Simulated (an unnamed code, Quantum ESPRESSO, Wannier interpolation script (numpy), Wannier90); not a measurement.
# 2H YF2 monolayer: topological class of the filled bands

Do the filled bands of 2H YF2 monolayer carry a topological index?

Program: the unnamed code. Level of theory: PBE, plane waves, spinors with spin–orbit coupling. Results are calculated unless marked as measured.

### 1. The structure

The cell holds 3 atoms: 1 Y and 2 F. Cell: a = 3.147 Å, b = 3.147 Å, c = 16.200 Å, α = 90.0°, β = 90.0°, γ = 120.0°. own sheet built from covalent radii, 13 A of vacuum; start for a relaxation. Vacuum lies along c.

 

### 2. Coarse relaxation

The built sheet is only a guess, so atoms and in-plane cell are relaxed first, cheaply: no spin–orbit coupling and a coarse mesh. The height of the cell is held.

Contents of input.yaml:

```yaml
crystal:
  lattice:
    - [3.14678, 0.0, 0.0]
    - [-1.57339, 2.725191, 0.0]
    - [0.0, 0.0, 16.2]
  atoms:
    - { symbol: "Y", position: [0.0, 0.0, 0.5], spin: 1.0 }
    - { symbol: F, position: [0.33333333, 0.66666667, 0.59873771] }
    - { symbol: F, position: [0.33333333, 0.66666667, 0.40126229] }
magnetization:
  spin_polarized: true
kpoints:
  mp_grid: { grid: [6, 6, 1] }
scf:
  occupations: { method: fermi_dirac, width: 0.05 }
  max_iter: 100
  lower_state_search: "off"
hamiltonian:
  xc: pbe
  pseudopotentials: { kind: paw, paw: { folder: soft_1 } }
relax:
  adjacent_minimum: "off"
  f_tol: 0.05
  max_steps: 40
  cell: { fix: [c, alpha, beta] }
```

On the command line:

```console
$ dft run input.yaml --threads 4 --pin off --max-ram 10240MiB --backend cpu --events-out ev --progress --plain --runs-dir out
```

Numbers of over 12 decimals in the logs are rounded to 6 here.

The program printed:

```text
Engine: dft, aarch64-unknown-linux-gnu
Pseudopotentials: kind: paw
Pseudopotential: Y, paw, valence charge 11, recommended cutoff 420 eV (normal), soft_1/Y.paw
Pseudopotential: F, paw, valence charge 7, recommended cutoff 420 eV (normal), soft_1/F.paw
Functional definition: PBE
  parameter kappa = 0.804
  parameter beta = 0.066725
[...]
cell:  # Å, volume = 163.0030 Å³
    - [3.408591, 0, 0.0]
    - [-1.704296, 2.951927, 0.0]
    - [0.0, 0.0, 16.2]
  atoms:
    - { symbol: Y, position: [3.7007434429898743e-17, 3.289549685743081e-17, 0.5] }
    - { symbol: F, position: [0.333333, 0.666667, 0.580307] }
    - { symbol: F, position: [0.333333, 0.666667, 0.419693] }
[key lines of the parts left out:]
SCF converged after 6 iterations
Magnetization: 1.0000 μB (13.0000 up, 12.0000 down)
Free energy (F): -5469.687804 eV
Fermi energy:    0.378173 eV
P = ⅓ Tr σ = 0.0017 GPa (0.017 kbar)
```

The job ended after 6.3 s (4 threads of Arm Neoverse V2, shared host; peak memory 0.39 GiB).

Step by step:

| step | energy less that of the first step (eV) | largest force component (eV/Å) | pressure (GPa) | volume (Å³) |
| --- | --- | --- | --- | --- |
| 1 | 0.0000 | 1.9492 | -0.21 | 138.92 |
| 2 | -0.5972 | 0.4151 | 1.84 | 144.76 |
| 3 | -0.7882 | 0.0292 | 0.19 | 158.91 |
| 4 | -0.7889 | 0.0075 | -0.08 | 160.24 |
| 5* | -0.8290 | 0.0038 | 0.34 | 160.24 |
| 6 | -0.8320 | 0.0104 | 0.07 | 162.52 |
| 7 | -0.8318 | 0.0024 | 0.00 | 163.00 |
| 8* | -0.8335 | 0.0022 | 0.00 | 163.00 |

Relaxation steps marked * repeat the geometry before them on a plane-wave basis chosen anew for their cell, so energy and pressure can jump there.

Forces are held to the 12 operations that the run works with; a distortion that breaks them can't arise in this run.

| cell as run | before | after | change |
| --- | --- | --- | --- |
| a (Å) | 3.147 | 3.409 | +8.3 % |
| b (Å) | 3.147 | 3.409 | +8.3 % |

The atoms that moved most (Å, along periodic axes as changes of fractional coordinates times the final cell, across vacuum about the mean position):

| atom | dx | dy | dz | length |
| --- | --- | --- | --- | --- |
| F3 | 0.000 | 0.000 | 0.299 | 0.299 |
| F2 | 0.000 | 0.000 | -0.299 | 0.299 |

Final coordinates:

```cif
data_structure
_symmetry_space_group_name_H-M 'P 1'
_symmetry_Int_Tables_number 1
_cell_length_a 3.4086
_cell_length_b 3.4086
_cell_length_c 16.2000
_cell_angle_alpha 90.000
_cell_angle_beta 90.000
_cell_angle_gamma 120.000
_cell_volume 163.00
loop_
_atom_site_label
_atom_site_type_symbol
_atom_site_fract_x
_atom_site_fract_y
_atom_site_fract_z
_atom_site_occupancy
Y1 Y 0.00000 0.00000 0.50000 1
F2 F 0.33333 0.66667 0.58031 1
F3 F 0.33333 0.66667 0.41969 1
```

### 3. Relaxation

A finer mesh and a tighter force limit carry the relaxation on; a new start also renews the basis for the changed cell.

input.yaml, the sections that differ from step 2:

```yaml
crystal:
  lattice:
    - [3.408591411, 0.0, 0.0]
    - [-1.7042957055, 2.9519267531, 0.0]
    - [0.0, 0.0, 16.2]
  atoms:
    - { symbol: "Y", position: [0.0, 0.0, 0.5], spin: 1.0 }
    - { symbol: F, position: [0.3333333333, 0.6666666667, 0.5803073375] }
    - { symbol: F, position: [0.3333333333, 0.6666666667, 0.4196926625] }
kpoints:
  mp_grid: { grid: [8, 8, 1] }
relax:
  adjacent_minimum: "off"
  f_tol: 0.01
  max_steps: 60
  cell: { fix: [c, alpha, beta] }
# magnetization, scf, hamiltonian: as in step 2
```

The program printed:

```text
[...]
Crystal: 3 atoms, lattice volume = 163.003 Å³
Basis set: ecut = 420 eV, 3187 PW (Γ), exchange–correlation on 48×48×240 points (8 copies of the dense FFT grid, shifted against one another)
Bands: 17, of which v1, the nominal top of the filled ones, is band 13 counted from 1 (12 counted from 0)
Symmetry: 12 space group operations
[...]
--- Relaxed structure (1 steps of the walk, 1 accepted, 1 SCFs on fresh bases) ---
[...]
cell:  # Å, volume = 163.0030 Å³
    - [3.408591, 0.0, 0.0]
    - [-1.704296, 2.951927, 0.0]
    - [0.0, 0.0, 16.2]
  atoms:
    - { symbol: Y, position: [0.0, -2.8783559898885975e-17, 0.500000] }
    - { symbol: F, position: [0.333333, 0.666667, 0.580307] }
    - { symbol: F, position: [0.333333, 0.666667, 0.419693] }
[key lines of the parts left out:]
SCF converged after 5 iterations
Magnetization: 1.0000 μB (13.0000 up, 12.0000 down)
Free energy (F): -5469.688013 eV
Fermi energy:    0.386879 eV
P = ⅓ Tr σ = 0.0011 GPa (0.011 kbar)
```

It took 2.4 s on 4 threads; peak memory 0.4 GiB; 8.9 s of CPU time.

Little changed from the start: no atom moved by 0.005 Å and no cell edge by 0.1 %.

The relaxations use PAW potentials, the runs below norm-conserving ones.

### 4. Self-consistent run, the unnamed code

Spin–orbit coupling can change the order of the bands, so the run uses two-component states.

Starting order: parallel moments, majority spin along (0.00, 0.00, 1.00).

Contents of input.yaml:

```yaml
crystal:
  lattice:
    - [3.408591411, 0.0, 0.0]
    - [-1.7042957055, 2.9519267531, 0.0]
    - [0.0, 0.0, 16.2]
  atoms:
    - { symbol: "Y", position: [0.0, 0.0, 0.5], spin: 1.0, spin_axis: [0.0, 0.0, 1.0] }
    - { symbol: F, position: [0.3333333333, 0.6666666667, 0.5803073375] }
    - { symbol: F, position: [0.3333333333, 0.6666666667, 0.4196926625] }
kpoints:
  mp_grid: { grid: [7, 7, 1] }
  band_path:
    path:
      - [0.0, 0.0, 0.0]
      - [0.5, 0.0, 0.0]
      - [0.3333333333, 0.3333333333, 0.0]
      - [0.0, 0.0, 0.0]
    npoints: 15
scf:
  occupations: { method: fermi_dirac, width: 0.05 }
  n_extra_bands: 13
  max_iter: 120
  lower_state_search: "off"
hamiltonian:
  xc: pbe
  pseudopotentials: { kind: nc_fr }
magnetization:
  noncollinear: true
  spin_orbit: true
basis:
  ecutwfc: 910.0
output:
  write_bands: true
  eigenvalues: true
checkpoint:
  write: ck
```

The program printed:

```text
Warning: basis.ecutwfc = 910 eV is below the records' recommended 1142.878222 eV, and the density's cutoff is lower with it unless basis.ecutrho_ratio is high enough to keep the records' density cutoff: compare with a run at a higher cutoff
[...]
Crystal: 3 atoms, lattice volume = 163.003 Å³
Basis set: ecut = 910 eV, 10225 PW (Γ)
[...]
k-point 0: bands = [... 21 lower, -6.6004, -6.0103, -5.9594, -0.5959, 0.9262, 1.6858, 1.9996, 2.3662, ... 9 higher]
  k-point 1: bands = [... 21 lower, -6.6755, -5.9765, -5.9233, -0.3624, 1.2824, 1.7946, 2.0169, 2.6488, ... 9 higher]
  k-point 2: bands = [... 21 lower, -6.6317, -5.9714, -5.9160, -0.3214, 1.2150, 2.5076, 2.6116, 2.8426, ... 9 higher]
  k-point 11: bands = [... 21 lower, -6.5283, -6.0388, -5.9846, -0.1994, 1.4266, 2.6921, 3.1189, 3.2573, ... 9 higher]
[key lines of the parts left out:]
SCF converged after 13 iterations
Magnetization: |M| = 0.9999 μB,  M = (-0.0000, +0.0000, +0.9999) μB
Free energy (F): -2457.000044 eV
Fermi energy:    0.412537 eV
```

Wall time 45 s (4 threads); peak memory 1.6 GiB.

This step gave:

```yaml
fermi_energy: 0.4125 eV
gap_the_smaller_of_mesh_and_path: 1.106 eV
magnetization: 0.9999 μB
```

The run ends ferromagnetic, in the typed pattern.

The cutoff lies under the one recommended for these potentials, to save time; total energies need not be converged at it.

### 5. Topological invariants

The run restarts from the converged density, follows the filled states over planes of the zone, and reads parities where the symmetry of the state allows it.

input.yaml, the sections that differ from step 4:

```yaml
kpoints:
  mp_grid: { grid: [7, 7, 1] }
checkpoint:
  read: ck
output:
  topological_invariants: true
# crystal, scf, hamiltonian, magnetization, basis: as in step 4
```

The program printed:

```text
[...]
Crystal: 3 atoms, lattice volume = 163.003 Å³
Basis set: ecut = 910 eV, 10225 PW (Γ)
Bands: 38, of which v1, the nominal top of the filled ones, is band 25 counted from 1 (24 counted from 0)
Symmetry: 6 space group operations + 6 with time reversal
[...]
k-points: 12 of 49 (time reversal used)
[...]
the run has no time-reversal symmetry; each plane has a Chern number C
  bands 25 and 26 are separated throughout the plane, as estimated from the states at the SCF's k-points
  smallest direct gap kept (no minimum is searched for): 1.4614 eV, known to 1.1e-3 eV, at k = (0.5000, 0.9948, 0.0000) in reciprocal vectors
  plane       C
  k3 = 0      0
[key lines of the parts left out:]
Converged-ψ floor refinement (derivative, response, wavefunction or occupation consumer): ⟨swp⟩=10.1  Hψ=2475  notcnv=0
SCF converged after 2 iterations
Magnetization: |M| = 0.9999 μB,  M = (-0.0000, -0.0000, +0.9999) μB
Free energy (F): -2457.000044 eV
Fermi energy:    0.412494 eV
```

The job ended after 43 s (4 threads; peak memory 1.5 GiB).

Planes of the zone:

| normal | place | result |
| --- | --- | --- |
| b3 | centre | Chern number 0 |

All planes carry Chern number 0, so the filled bands give no quantised Hall current.

### 6. Results

```json
{
 "direct gap between filled and empty bands": "open",
 "Chern numbers of the planes": "0"
}
```

**Reading.** All planes carry Chern number 0, so the filled bands give no quantised Hall current. The typed magnetic state was kept; it was not shown to be the lowest, and a real sample may order otherwise. Without a Hubbard U, semilocal functionals describe the d shells of such compounds poorly.

[Logs and program files are shortened in this print: banners, set-up blocks, solver, clock and traceback lines can be left out without a mark of their own.]

[Logs are printed without paths, hosts, clocks, repeated set-up lines and the standing remarks that a program may print on its own settings, such as how far it seeks lower states.]

[Hosts, paths, dates, database ids (printed as entryN), source tags and the programs' standing remarks are cut or masked in the printed files.]

[Where a cell is said to come from a database of computed structures, the database is the Materials Project.]

[Lattice constants of own cells that a recipe calls measured were typed without a cited source.]

[This study's Quantum ESPRESSO runs used version 7.5.]
